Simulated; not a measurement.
# Random alloy of the monolayer 2H MoS2-MoSe2 line, x = 0.24 (75 atoms): relaxation and levels of theory

Which bonds does the relaxation leave, and how do the Kohn-Sham gap and forces change with k-mesh and functional?

Calculated with an electronic-structure code: Kohn-Sham DFT, PBE, PAW (set soft_2, large core), plane waves; cutoff 420 eV, Γ point, fermi-dirac smearing of 0.025 eV.

**The cell**

The cell holds 75 atoms: 25 Mo, 38 S and 12 Se. Its edges and angles: a = 16.075 Å, b = 16.075 Å, c = 18.500 Å, α = 90.0°, β = 90.0°, γ = 120.0°. It derives from MoS2 (monolayer 2H MoS2-MoSe2) and MoSe2, repeated 5×5×1. Monolayer 2H MoS2-MoSe2: 75 atoms, 12 of 50 S sites given to Se at random, cell and internal coordinates interpolated linearly between the end members (Vegard's rule); not relaxed, displaced by a Gaussian of 0.02 Å. Lattice constants are starting values near those of PBE. Vacuum lies along c.

The atoms were relaxed with PBE. The walk converged after 5 steps, with a largest force component of 0.0109 eV/Å; it began at an r.m.s. force component of 0.81 eV/Å. The energy fell by 41.6 meV an atom.

The input of the reference single point:

```yaml
crystal:
  lattice:
    - [16.075, 0.0, 0.0]
    - [-8.0375, 13.92136, 0.0]
    - [0.0, 0.0, 18.5]
  atoms:
    - { symbol: Mo, position: [0.00225, 0.00075, 0.49999] }
    - { symbol: S, position: [0.13531, 0.06933, 0.58346] }
    - { symbol: S, position: [0.13384, 0.06653, 0.41517] }
    - { symbol: Mo, position: [0.00257, 0.20144, 0.4973] }
    [... 69 atom lines left out ...]
    - { symbol: Se, position: [0.93375, 0.86756, 0.5946] }
    - { symbol: S, position: [0.93334, 0.86462, 0.41911] }
kpoints:
  mp_grid: { grid: [1, 1, 1] }
hamiltonian:
  xc: pbe
  pseudopotentials: { kind: paw, core: large }
scf:
  occupations: { method: fermi_dirac, width: 0.025 }
output:
  forces: true
  populations: true
  dos:
    method: { smearing: { sigma: 0.08 } }
    de: 0.05
    projected: { site_lists: { Mo: [Mo], S: [S], Se: [Se] } }
  eigenvalues: true
  write_density: true
  write_potential: true
  volumetric_format: npy
```

**Bonds after relaxation**

Bonds by pair of elements; cutoffs follow the first minimum of g(r), held within bounds set by covalent radii, and pairs that aren't listed don't count as bonded:

```
pair A-B  cutoff (Å)  bonds  mean length (Å)  spread (Å)  shortest (Å)  B about A  A about B
    S-Mo        3.03    114             2.41       0.004          2.40          3       4.56
   Mo-Se        3.21     36             2.54       0.005          2.53       1.44          3
```

How many atoms have how many bonded neighbours:

```
element  mean   3   6
     Mo     6   0  25
      S     3  38   0
     Se     3  12   0
```

**Levels of theory**

Single points at the relaxed geometry:

```
functional  k-mesh  Kohn-Sham gap (eV)  r.m.s. force component (eV/Å)  SCF cycles   time
       PBE   1×1×1               1.906                          0.002          18  8.4 s
       PBE   2×2×1               1.760                          0.003          18   16 s
     HSE06   1×1×1               2.500                          0.252          34   42 s
    PBEsol   1×1×1               1.901                          0.176          18   31 s
```

The gap is that between the highest filled and lowest empty Kohn-Sham level on the run's k-points.

**Findings**

The Kohn-Sham gap is 1.91 eV with PBE on the 1×1×1 mesh and 1.76 eV on 2×2×1. On the 1×1×1 mesh HSE06 changes the gap by +0.59 eV against PBE. Carrying that shift over to the 2×2×1 mesh gives 1.76 + 0.59 = 2.35 eV, an estimate that takes the shift to be alike at all k-points. On the reference's mesh the gap changes with PBEsol by -0.01 eV. The denser mesh moves the energy by -0.6 meV/atom.

Limits: All single points share the geometry relaxed with PBE. One random arrangement of the atoms on their sites. In some runs the program notes that potentials were chosen by core size and it cut back its plan to fit the GPU's memory. A 5×5 hexagonal cell on a 1×1×1 mesh doesn't sample the K point, where such monolayers often have their band edges, so gaps on such meshes can lie too high. Spin–orbit coupling is left out; it splits the top valence bands of compounds with Ge, As, Se, Sb or Te and narrows their gaps.

Wall times in the study that this comes from, which may hold more runs than are used here (Mo25Se12S38, 75 atoms, cutoff 420 eV), all on 1 × NVIDIA H100 80GB HBM3 with 5 threads of AMD EPYC 7R13 (Zen 3), shared host:

| run | level | k-mesh | wall time |
| --- | --- | --- | --- |
| SCF | PBE | 1×1×1 | 5.9 s |
| relaxation of atoms | PBE | 1×1×1 | 11 s |
| SCF and DOS | PBE | 1×1×1 | 8.4 s |
| SCF and DOS | PBE | 2×2×1 | 16 s |
| SCF and DOS | HSE06 | 1×1×1 | 42 s |
| SCF and DOS | PBEsol | 1×1×1 | 31 s |

[Logs are printed without paths, hosts, clocks, repeated set-up lines and the standing remarks that a program may print on its own settings, such as how far it seeks lower states.]

[Hosts, paths, dates, database ids (printed as entryN), source tags and the programs' standing remarks are cut or masked in the printed files.]
